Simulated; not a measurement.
# Offsets and T(E) for MgO/LiF, part 3 of 5

Aim: the band alignment of MgO/LiF and what a thin layer of the second crystal passes. The lead is MgO rock salt(001) and the layer set into it LiF rock salt(001), on a common net of side 2.878 Å (-4.2 % and +0.0 % against typed lattice constants near PBE's). Layer spacings come from each crystal relaxed along the normal on that net, and the joins take the mean spacing. The first steps treat the bulk crystals alone. LDA has lattice constants of its own, so the true strain differs.

LDA DFT, plane waves, PAW files (the session's first sound run).

So far. Step 5 (Band edges, strain -0.0423, crystal MgO rock salt(001)): The searched edges give 5.29 eV, as on the mesh. Step 6 (Transmission through the layer, stack MgO 9 / LiF 2 …): At the listed wavevectors the lead's channels close after +0.04 eV and open again at +5.43 eV (grid energies). At +5.63 eV, 0.2 eV over the upper of these grid energies, the mean transmission is 0.91, and at -0.16 eV it is 0.0014.

The structure was built from a prototype and need not be the compound's stable phase.

## 7. T(E) of the stack, stack MgO 9 / LiF 4, barrier thickness 7.73 Å

Level of this step: LDA DFT, plane waves, PAW files; ballistic transmission by layer matching, the first crystal as both leads.

System of this step: MgO (9) / LiF (4). The cell holds 26 atoms: 9 O, 9 Mg, 4 F and 4 Li. Cell: a = 2.878 Å, b = 2.878 Å, c = 26.676 Å, α = 86.9°, β = 86.9°, γ = 90.0°. Regions: 0: MgO, 18 atoms (9 O and 9 Mg); 1: LiF, 8 atoms (4 F and 4 Li). The structure's axis is c.

A thicker layer on the same net, with the same lead.

File input.yaml:

```yaml
crystal:
  lattice:
    - [2.878, 0.0, 0.0]
    - [0.0, 2.878, 0.0]
    - [1.439, 1.439, 26.5985483543]
  atoms:
    - { symbol: O, position: [0.0, 0.0, 0.0] }
    - { symbol: Mg, position: [0.5, 0.5, 0.0] }
    - { symbol: O, position: [0.4603856144, 0.4603856144, 0.0792287713] }
    - { symbol: Mg, position: [-0.0396143856, -0.0396143856, 0.0792287713] }
    - { symbol: O, position: [-0.0792287713, -0.0792287713, 0.1584575426] }
    - { symbol: Mg, position: [0.4207712287, 0.4207712287, 0.1584575426] }
    - { symbol: O, position: [0.3811568431, 0.3811568431, 0.2376863138] }
    - { symbol: Mg, position: [-0.1188431569, -0.1188431569, 0.2376863138] }
    - { symbol: O, position: [-0.1584575426, -0.1584575426, 0.3169150851] }
    - { symbol: Mg, position: [0.3415424574, 0.3415424574, 0.3169150851] }
    - { symbol: O, position: [0.3019280718, 0.3019280718, 0.3961438564] }
    - { symbol: Mg, position: [-0.1980719282, -0.1980719282, 0.3961438564] }
    - { symbol: O, position: [-0.2376863138, -0.2376863138, 0.4753726277] }
    - { symbol: Mg, position: [0.2623136862, 0.2623136862, 0.4753726277] }
    - { symbol: O, position: [0.2226993005, 0.2226993005, 0.5546013989] }
    - { symbol: Mg, position: [-0.2773006995, -0.2773006995, 0.5546013989] }
    - { symbol: O, position: [-0.3169150851, -0.3169150851, 0.6338301702] }
    - { symbol: Mg, position: [0.1830849149, 0.1830849149, 0.6338301702] }
    - { symbol: F, position: [0.1453439059, 0.1453439059, 0.7093121882] }
    - { symbol: Li, position: [-0.3546560941, -0.3546560941, 0.7093121882] }
    - { symbol: F, position: [-0.3905237264, -0.3905237264, 0.7810474528] }
    - { symbol: Li, position: [0.1094762736, 0.1094762736, 0.7810474528] }
    - { symbol: F, position: [0.0736086413, 0.0736086413, 0.8527827174] }
    - { symbol: Li, position: [-0.4263913587, -0.4263913587, 0.8527827174] }
    - { symbol: F, position: [-0.462258991, -0.462258991, 0.924517982] }
    - { symbol: Li, position: [0.037741009, 0.037741009, 0.924517982] }
kpoints:
  mp_grid: { grid: [8, 8, 1] }
scf:
  occupations: { method: fixed }
  max_iter: 120
hamiltonian:
  xc: lda
output:
  eigenvalues: true
  transmission:
    leads: [[8, 10]]
    kpoints: [[0.0, 0.0]]
    e_range: [-1.5, 7.3]
    de: 0.11
  write_potential: true
  write_density: true
  volumetric_format: npy
  elf: true
```

On the command line:

```sh
$ dft run input.yaml --threads 4 --pin off --max-ram 10240MiB --backend cpu --events-out ev --progress --plain --runs-dir out
```

Numbers of over 12 decimals in the logs are rounded to 6 here.

The program printed:

```text
[...]
Crystal: 26 atoms, lattice volume = 220.313 Å³
Basis set: ecut = 420 eV, 4277 PW (Γ)
Bands: 118, of which v1, the nominal top of the filled ones, is band 92 counted from 1 (91 counted from 0)
Symmetry: 4 space group operations
k-points: 21 of 64
[...]
SCF iter   1: F=—  HF=-26135.179457 eV  |F-HF|=—  |Δ(HF+E_count)|=         —  Δρ=2.00e-2  dr2=6.82e-1  ethr=1.77e-3  ⟨swp⟩=5.0  Hψ=8417  notcnv=0  defer=481
[...]
SCF iter   9: F=-26134.911160 eV  HF=-26134.911160 eV  |F-HF|=3.90e-9  |Δ(HF+E_count)|=   4.05e-8  Δρ=1.89e-6  dr2=5.67e-9  ethr=5.43e-11  ⟨swp⟩=2.0  Hψ=4582  notcnv=0
SCF 1 converged in 9 iterations: F = -26134.911160 eV  dr2 = 5.67e-9
[...]
transmission: 8 of 44 steps passed
transmission: 12 of 44 steps passed
[...]
transmission: 44 of 44 steps passed
SCF converged after 9 iterations
Free energy (F): -26134.911160 eV
[...]
Internal energy: -26134.911160 eV  (E = F + TS)
E sigma→0 (E₀):  -26134.911160 eV
Fermi energy:    7.393775 eV
[...]
--- Band table (eV; the first three rows and the last of 21) ---
  k-point 0: bands = [... 88 lower, 7.2932, 7.3185, 7.3938, 7.3938, 12.8057, 13.1756, 13.2818, 14.1953, ... 22 higher]
  k-point 1: bands = [... 88 lower, 7.2178, 7.2539, 7.3243, 7.3458, 13.3158, 13.6163, 13.6919, 14.4302, ... 22 higher]
  k-point 2: bands = [... 88 lower, 7.0063, 7.0340, 7.1404, 7.2081, 14.0255, 14.4231, 14.7577, 14.9377, ... 22 higher]
  k-point 20: bands = [... 88 lower, 5.9538, 6.0080, 6.1412, 6.1514, 16.4652, 16.4653, 16.8592, 16.8598, ... 22 higher]
--- Transmission ---
  basis      : 69 plane waves across, 44 finite elements along
  points     : 1, as listed
[...]
channels       : 0.000000e0 a spin
[...]
slowest decay  : 0.3507 /Å at (0.0000, 0.0000)
  junction   : crystal 0 to crystal 0, 8.79 to 33.28 Å
    transmission   : 0.000000e0 a spin
[...]
```

Run time: 13 s. Hardware: 4 threads of Arm Neoverse V1, shared host; peak memory 0.99 GiB; 49 s of CPU time.

This step gave:

```yaml
free_energy: -26134.9112 eV
fermi_energy: 7.394 eV
gap_on_the_k_mesh: 5.412 eV
```

One spin. Transmission, mean over the listed wavevectors against energy, zero at the highest filled level on the SCF mesh:

| energy (eV) | transmission, mean over the listed wavevectors |
| --- | --- |
| -1.50 | 2.2e-7 |
| -1.17 | 9.0e-8 |
| -0.84 | 6.6e-8 |
| -0.62 | 5.4e-8 |
| -0.29 | 4.1e-8 |
| 0.04 | 9.4e-9 |
| 0.37 | 0 |
| 0.59 | 0 |
| 0.92 | 0 |
| 1.25 | 0 |
| 1.58 | 0 |
| 1.80 | 0 |
| 2.13 | 0 |
| 2.46 | 0 |
| 2.79 | 0 |
| 3.01 | 0 |
| 3.34 | 0 |
| 3.67 | 0 |
| 4.00 | 0 |
| 4.22 | 0 |
| 4.55 | 0 |
| 4.88 | 0 |
| 5.21 | 0 |
| 5.43 | 0.583 |
| 5.76 | 0.785 |
| 6.09 | 0.967 |
| 6.31 | 0.999 |
| 6.42 | 0.988 |
| 6.64 | 0.942 |
| 6.97 | 0.888 |
| 7.30 | 0.892 |

ELF in the ca plane at fractional y = 0.038, with atoms of O and F and Li within 0.2 Å of it. It is the smooth field of the valence electrons, not physical close to the nuclei.

Ten even steps from '0' (0.17 × 1e-1) to '9' (9.73 × 1e-1), each cell a mean:
```
10025664102232101100046762001005888611750487
10026776200000023431002210000002566300000368
10025775200000024542000000011000011000000034
33112332113332112221002210000000000000000001
76300010036776200100146651000001454100000023
77410120057887302320278874013005787500000267
66300110047887402330377785069417767712850478
22111211026776201220278884058417757724981486
```
Columns run along c (16.0 Å, from fractional 0.40 to 1.00 of the cell), rows up along a (2.9 Å). Atoms in or near the plane, at fractional coordinates: F at (0.85, 0.07), Li at (0.92, 0.04).

Electrostatic potential energy in the ca plane at fractional y = 0.038, with atoms of O and F and Li within 0.2 Å of it. With pseudopotentials it is smooth inside the atoms' cores, unlike the true potential.

Values in eV, 5 rows by 16 columns, each cell a mean:
```
 -2  10   9   9   7  10   6  10   8   9   3   6  -3   3  -2  -2
  1  10   9   8   5  10  10  11  10  11  10  11  11  10  10  11
  9   7   3  10   7   9   3  10  10  10   9  11  11  11  11  11
  8   3  -8   7  -7   3 -22   3 -15   5  -5   4  -4   5   4   8
  7   7   2   9   2   5 -19   2 -21   2 -15  -7 -22  -5 -12  -8
```
Columns run along c (16.0 Å, from fractional 0.40 to 1.00 of the cell; values clipped at the 3rd and 97th percentile), rows up along a (2.9 Å). Atoms in or near the plane, at fractional coordinates: F at (0.85, 0.07), Li at (0.92, 0.04).

Valence density in the ca plane at fractional y = 0.038, with atoms of O and F and Li within 0.2 Å of it. It is the smooth field of the valence electrons, not physical close to the nuclei.

Ten steps, logarithmic in the rise over the least value, from '0' (0 e/Å³) to '9' (13 e/Å³), each cell a mean:
```
86315996135775215873125653102320023321012210
54212563124664214662124553103420023431001100
22100110012332101321013432002210023321001100
00000110000110001221001221012221012210012210
11000110000000001221000110013332002310124431
42100110001211001221000110013432003430135642
75312552013442101211011210012331002320135642
86425996125664213541023432001211012210124431
```
Columns run along c (16.0 Å, from fractional 0.00 to 0.60 of the cell), rows up along a (2.9 Å). Atoms in or near the plane, at fractional coordinates: O at (0.00, 0.00).

At the listed wavevectors the lead's channels close after +0.04 eV and open again at +5.43 eV (grid energies). At +5.63 eV, 0.2 eV over the upper of these grid energies, the mean transmission is 0.71, and at -0.16 eV it is 3.3e-8.

## 8. Transmission through the layer, stack MgO 9 / LiF 6, barrier thickness 11.55 Å

System of this step: MgO (9) / LiF (6). The cell holds 30 atoms: 9 O, 9 Mg, 6 F and 6 Li. Its edges and angles: a = 2.878 Å, b = 2.878 Å, c = 30.483 Å, α = 87.3°, β = 87.3°, γ = 90.0°. Regions: 0: MgO, 18 atoms (9 O and 9 Mg); 1: LiF, 12 atoms (6 F and 6 Li). The structure's axis is c.

A thicker layer on the same net, with the same lead.

File input.yaml:

```yaml
crystal:
  lattice:
    - [2.878, 0.0, 0.0]
    - [0.0, 2.878, 0.0]
    - [1.439, 1.439, 30.4146561641]
  atoms:
    - { symbol: O, position: [0.0, 0.0, 0.0] }
    - { symbol: Mg, position: [0.5, 0.5, 0.0] }
    - { symbol: O, position: [0.4653560065, 0.4653560065, 0.0692879871] }
    - { symbol: Mg, position: [-0.0346439935, -0.0346439935, 0.0692879871] }
    - { symbol: O, position: [-0.0692879871, -0.0692879871, 0.1385759742] }
    - { symbol: Mg, position: [0.4307120129, 0.4307120129, 0.1385759742] }
    - { symbol: O, position: [0.3960680194, 0.3960680194, 0.2078639613] }
    - { symbol: Mg, position: [-0.1039319806, -0.1039319806, 0.2078639613] }
    - { symbol: O, position: [-0.1385759742, -0.1385759742, 0.2771519484] }
    - { symbol: Mg, position: [0.3614240258, 0.3614240258, 0.2771519484] }
    - { symbol: O, position: [0.3267800323, 0.3267800323, 0.3464399355] }
    - { symbol: Mg, position: [-0.1732199677, -0.1732199677, 0.3464399355] }
    - { symbol: O, position: [-0.2078639613, -0.2078639613, 0.4157279226] }
    - { symbol: Mg, position: [0.2921360387, 0.2921360387, 0.4157279226] }
    - { symbol: O, position: [0.2574920452, 0.2574920452, 0.4850159097] }
    - { symbol: Mg, position: [-0.2425079548, -0.2425079548, 0.4850159097] }
    - { symbol: O, position: [-0.2771519484, -0.2771519484, 0.5543038968] }
    - { symbol: Mg, position: [0.2228480516, 0.2228480516, 0.5543038968] }
    - { symbol: F, position: [0.1898423833, 0.1898423833, 0.6203152333] }
    - { symbol: Li, position: [-0.3101576167, -0.3101576167, 0.6203152333] }
    - { symbol: F, position: [-0.3415249597, -0.3415249597, 0.6830499194] }
    - { symbol: Li, position: [0.1584750403, 0.1584750403, 0.6830499194] }
    - { symbol: F, position: [0.1271076973, 0.1271076973, 0.7457846054] }
    - { symbol: Li, position: [-0.3728923027, -0.3728923027, 0.7457846054] }
    - { symbol: F, position: [-0.4042596457, -0.4042596457, 0.8085192914] }
    - { symbol: Li, position: [0.0957403543, 0.0957403543, 0.8085192914] }
    - { symbol: F, position: [0.0643730113, 0.0643730113, 0.8712539774] }
    - { symbol: Li, position: [-0.4356269887, -0.4356269887, 0.8712539774] }
    - { symbol: F, position: [-0.4669943317, -0.4669943317, 0.9339886634] }
    - { symbol: Li, position: [0.0330056683, 0.0330056683, 0.9339886634] }
kpoints:
  mp_grid: { grid: [8, 8, 1] }
scf:
  occupations: { method: fixed }
  max_iter: 120
hamiltonian:
  xc: lda
output:
  eigenvalues: true
  transmission:
    leads: [[8, 10]]
    kpoints: [[0.0, 0.0]]
    e_range: [-1.5, 7.3]
    de: 0.11
  write_potential: true
  write_density: true
  volumetric_format: npy
```

The program printed:

```text
[...]
Crystal: 30 atoms, lattice volume = 251.921 Å³
Basis set: ecut = 420 eV, 4921 PW (Γ)
Bands: 132, of which v1, the nominal top of the filled ones, is band 102 counted from 1 (101 counted from 0)
Symmetry: 4 space group operations
k-points: 21 of 64
[...]
k-point 20: bands = [... 98 lower, 5.5856, 5.6396, 5.7730, 5.7831, 16.0970, 16.0970, 16.4912, 16.4912, ... 26 higher]
--- Transmission ---
  basis      : 69 plane waves across, 49 finite elements along
  points     : 1, as listed
[...]
channels       : 0.000000e0 a spin
[...]
slowest decay  : 0.3506 /Å at (0.0000, 0.0000)
  junction   : crystal 0 to crystal 0, 8.79 to 37.09 Å
    transmission   : 0.000000e0 a spin
[...]
[key lines of the parts left out:]
SCF converged after 9 iterations
Free energy (F): -28132.257496 eV
Fermi energy:    7.025408 eV
```

Elapsed: 16 s, on 4 threads; peak memory 1.2 GiB; 64 s of CPU time.

At the listed wavevectors the lead's channels close after +0.04 eV and open again at +5.43 eV (grid energies). At +5.63 eV, 0.2 eV over the upper of these grid energies, the mean transmission is 0.67, and at -0.16 eV it is 6.6e-12.

## 9. T(E) of the stack, stack MgO 9 / LiF 8, barrier thickness 15.36 Å

System of this step: MgO (9) / LiF (8). The cell holds 34 atoms: 9 O, 9 Mg, 8 F and 8 Li. Its edges and angles: a = 2.878 Å, b = 2.878 Å, c = 34.291 Å, α = 87.6°, β = 87.6°, γ = 90.0°. Regions: 0: MgO, 18 atoms (9 O and 9 Mg); 1: LiF, 16 atoms (8 F and 8 Li). The structure's axis is c.

A thicker layer on the same net, with the same lead.

File input.yaml:

```yaml
crystal:
  lattice:
    - [2.878, 0.0, 0.0]
    - [0.0, 2.878, 0.0]
    - [1.439, 1.439, 34.2307639739]
  atoms:
    - { symbol: O, position: [0.0, 0.0, 0.0] }
    - { symbol: Mg, position: [0.5, 0.5, 0.0] }
    - { symbol: O, position: [0.4692181818, 0.4692181818, 0.0615636363] }
    - { symbol: Mg, position: [-0.0307818182, -0.0307818182, 0.0615636363] }
    - { symbol: O, position: [-0.0615636363, -0.0615636363, 0.1231272726] }
    - { symbol: Mg, position: [0.4384363637, 0.4384363637, 0.1231272726] }
    - { symbol: O, position: [0.4076545455, 0.4076545455, 0.1846909089] }
    - { symbol: Mg, position: [-0.0923454545, -0.0923454545, 0.1846909089] }
    - { symbol: O, position: [-0.1231272726, -0.1231272726, 0.2462545452] }
    - { symbol: Mg, position: [0.3768727274, 0.3768727274, 0.2462545452] }
    - { symbol: O, position: [0.3460909092, 0.3460909092, 0.3078181815] }
    - { symbol: Mg, position: [-0.1539090908, -0.1539090908, 0.3078181815] }
    - { symbol: O, position: [-0.1846909089, -0.1846909089, 0.3693818179] }
    - { symbol: Mg, position: [0.3153090911, 0.3153090911, 0.3693818179] }
    - { symbol: O, position: [0.2845272729, 0.2845272729, 0.4309454542] }
    - { symbol: Mg, position: [-0.2154727271, -0.2154727271, 0.4309454542] }
    - { symbol: O, position: [-0.2462545452, -0.2462545452, 0.4925090905] }
    - { symbol: Mg, position: [0.2537454548, 0.2537454548, 0.4925090905] }
    - { symbol: F, position: [0.2244193184, 0.2244193184, 0.5511613632] }
    - { symbol: Li, position: [-0.2755806816, -0.2755806816, 0.5511613632] }
    - { symbol: F, position: [-0.3034511362, -0.3034511362, 0.6069022724] }
    - { symbol: Li, position: [0.1965488638, 0.1965488638, 0.6069022724] }
    - { symbol: F, position: [0.1686784092, 0.1686784092, 0.6626431815] }
    - { symbol: Li, position: [-0.3313215908, -0.3313215908, 0.6626431815] }
    - { symbol: F, position: [-0.3591920453, -0.3591920453, 0.7183840907] }
    - { symbol: Li, position: [0.1408079547, 0.1408079547, 0.7183840907] }
    - { symbol: F, position: [0.1129375001, 0.1129375001, 0.7741249998] }
    - { symbol: Li, position: [-0.3870624999, -0.3870624999, 0.7741249998] }
    - { symbol: F, position: [-0.4149329545, -0.4149329545, 0.829865909] }
    - { symbol: Li, position: [0.0850670455, 0.0850670455, 0.829865909] }
    - { symbol: F, position: [0.0571965909, 0.0571965909, 0.8856068181] }
    - { symbol: Li, position: [-0.4428034091, -0.4428034091, 0.8856068181] }
    - { symbol: F, position: [-0.4706738636, -0.4706738636, 0.9413477273] }
    - { symbol: Li, position: [0.0293261364, 0.0293261364, 0.9413477273] }
kpoints:
  mp_grid: { grid: [8, 8, 1] }
scf:
  occupations: { method: fixed }
  max_iter: 120
hamiltonian:
  xc: lda
output:
  eigenvalues: true
  dos: { projected: true, e_range: [-5, 7], de: 0.05 }
  transmission:
    leads: [[8, 10]]
    kpoints: [[0.0, 0.0]]
    e_range: [-1.5, 7.3]
    de: 0.11
  write_potential: true
  write_density: true
  volumetric_format: npy
checkpoint:
  write: b8.run
  compress: false
  write_wavefunctions: false
```

The program printed:

```text
[...]
Crystal: 34 atoms, lattice volume = 283.529 Å³
Basis set: ecut = 420 eV, 5543 PW (Γ)
Bands: 146, of which v1, the nominal top of the filled ones, is band 112 counted from 1 (111 counted from 0)
Symmetry: 4 space group operations
k-points: 21 of 64
[...]
k-point 20: bands = [... 108 lower, 5.2994, 5.3533, 5.4867, 5.4968, 15.8108, 15.8108, 16.2051, 16.2051, ... 30 higher]
--- Transmission ---
  basis      : 69 plane waves across, 56 finite elements along
  points     : 1, as listed
[...]
channels       : 0.000000e0 a spin
[...]
slowest decay  : 0.3507 /Å at (0.0000, 0.0000)
  junction   : crystal 0 to crystal 0, 8.79 to 40.91 Å
    transmission   : 0.000000e0 a spin
[...]
[key lines of the parts left out:]
SCF converged after 9 iterations
Free energy (F): -30129.604127 eV
Fermi energy:    6.739339 eV
```

Run time: 23 s. Hardware: 4 threads; peak memory 1.4 GiB.

One spin. The transmission, mean over the listed wavevectors by energy, zero at the highest filled level on the SCF mesh:

| energy (eV) | transmission, mean over the listed wavevectors |
| --- | --- |
| -1.5000 | 2.4e-13 |
| -1.2800 | 1.2e-13 |
| -0.9500 | 3.3e-14 |
| -0.7300 | 1.3e-14 |
| -0.5100 | 0 |
| -0.2900 | 0 |
| 0.0400 | 0 |
| 0.2600 | 0 |
| 0.4800 | 0 |
| 0.7000 | 0 |
| 1.0300 | 0 |
| 1.2500 | 0 |
| 1.4700 | 0 |
| 1.8000 | 0 |
| 2.0200 | 0 |
| 2.2400 | 0 |
| 2.4600 | 0 |
| 2.7900 | 0 |
| 3.0100 | 0 |
| 3.2300 | 0 |
| 3.4500 | 0 |
| 3.7800 | 0 |
| 4.0000 | 0 |
| 4.2200 | 0 |
| 4.5500 | 0 |
| 4.7700 | 0 |
| 4.9900 | 0 |
| 5.2100 | 0 |
| 5.5400 | 0.366 |
| 5.7600 | 0.960 |
| 5.9800 | 0.854 |
| 6.2000 | 0.996 |
| 6.5300 | 0.889 |
| 6.7500 | 0.910 |
| 6.9700 | 0.991 |
| 7.0800 | 0.999 |
| 7.3000 | 0.933 |

At the listed wavevectors the lead's channels close after +0.04 eV and open again at +5.43 eV (grid energies). At +5.63 eV, 0.2 eV over the upper of these grid energies, the mean transmission is 0.80, and at -0.16 eV it is 3.0e-16.

## 10. Side by side

Times are for 4 threads of Arm Neoverse V1, shared host. The series side by side:

| no. | barrier thickness (Å) | potential step in the lower lead (meV) | time | memory (GiB) |
| --- | --- | --- | --- | --- |
| 1 | 3.92 | 0 | 9.8 s | 0.79 |
| 2 | 7.73 | 0 | 13 s | 0.99 |
| 3 | 11.55 | 0 | 16 s | 1.2 |
| 4 | 15.36 | 0 | 23 s | 1.4 |

The runs together. The transmission, mean over the listed wavevectors by energy, zero at the highest filled level on the SCF mesh:

| energy (eV) | 3.92 | 7.73 | 11.55 | 15.36 |
| --- | --- | --- | --- | --- |
| -1.500 | 0.00391 | 2.2e-7 | 2.8e-10 | 2.4e-13 |
| -0.950 | 0.00343 | 7.3e-8 | 1.6e-10 | 3.3e-14 |
| -0.510 | 0.00265 | 5.0e-8 | 4.8e-11 | 0 |
| 0.040 | 2.7e-4 | 9.4e-9 | 2.3e-13 | 0 |
| 0.480 | 0 | 0 | 0 | 0 |
| 1.030 | 0 | 0 | 0 | 0 |
| 1.470 | 0 | 0 | 0 | 0 |
| 2.020 | 0 | 0 | 0 | 0 |
| 2.460 | 0 | 0 | 0 | 0 |
| 3.010 | 0 | 0 | 0 | 0 |
| 3.450 | 0 | 0 | 0 | 0 |
| 4.000 | 0 | 0 | 0 | 0 |
| 4.550 | 0 | 0 | 0 | 0 |
| 4.990 | 0 | 0 | 0 | 0 |
| 5.430 | 0.953 | 0.583 | 0.251 | 0.0922 |
| 5.540 | 0.931 | 0.672 | 0.472 | 0.366 |
| 5.870 | 0.883 | 0.855 | 1.000 | 0.846 |
| 5.980 | 0.876 | 0.919 | 0.955 | 0.854 |
| 6.310 | 0.874 | 0.999 | 0.877 | 0.984 |
| 6.530 | 0.883 | 0.966 | 0.949 | 0.889 |
| 6.970 | 0.916 | 0.888 | 0.966 | 0.991 |
| 7.080 | 0.925 | 0.883 | 0.934 | 0.999 |

## 11. Band offsets

This step: Band offsets by the line-up of averaged potentials, LDA DFT, plane waves, PAW files.

The middles of both crystals in the thickest stack are taken as bulk-like. The averaged potential there ties each bulk run's band edges to one scale.

File align.yaml:

```yaml
offset:
  left: { bulk: { run: MgO.run }, window: [6.799, 11.014], period: 2.1074 }
  right: { bulk: { run: LiF.run }, window: [24.164, 27.98], period: 1.9081 }
  interface: { run: b8.run, axis: 3 }
```

On the command line:

```sh
$ dft align-bands align.yaml -- --threads 4 --pin off
```

The program printed:

```text
valence offset -3.652 eV, conduction offset +0.124 eV (right less left)
  left: levels by lda on the potential of lda; from 6.80 to 11.01 Å its average varies by 0.0003 eV and climbs by +0.0001; the bulk's density to 0.00 %
  right: levels by lda on the potential of lda; from 24.16 to 27.98 Å its average varies by 0.0004 eV and climbs by +0.0002; the bulk's density to 0.00 %
  line-up +2.8549 eV
```

The job ended after 0.09 s (4 threads).

This step gave:

```yaml
valence_band_offset: -3.652 eV
conduction_band_offset: 0.1239 eV
line_up_of_the_mean_potentials: 2.855 eV
climb_of_the_potential_across_the_left_window: 7.18e-5 eV
climb_of_the_potential_across_the_right_window: 1.67e-4 eV
```

The valence offset is -3.65 eV. Inside the windows the averaged potential varies by 4.0e-4 eV at most, within the program's limit of 0.03 eV. By hand: the valence edge lies +5.661 eV from the mean potential in the first crystal and -0.847 eV in the second, and the means differ by +2.855 eV across the join, so the offset is (-0.847) − (+5.661) + (+2.855) = -3.652 eV.

## 12. The alignment as a diagram

This step: Band alignment, LDA DFT, plane waves, PAW files.

No new run: the edges on one scale.

The band alignment (eV, zero at the valence edge of the left side):

|  | conduction bottom | valence top |
| --- | --- | --- |
| MgO (LDA) | 5.29 | 0.00 |
| LiF (LDA) | 5.42 | -3.65 |

(Continued in part 4 of 5.)

[Logs are printed without paths, hosts, clocks, repeated set-up lines and the standing remarks that a program may print on its own settings, such as how far it seeks lower states.]

[Hosts, paths, dates, database ids (printed as entryN), source tags and the programs' standing remarks are cut or masked in the printed files.]
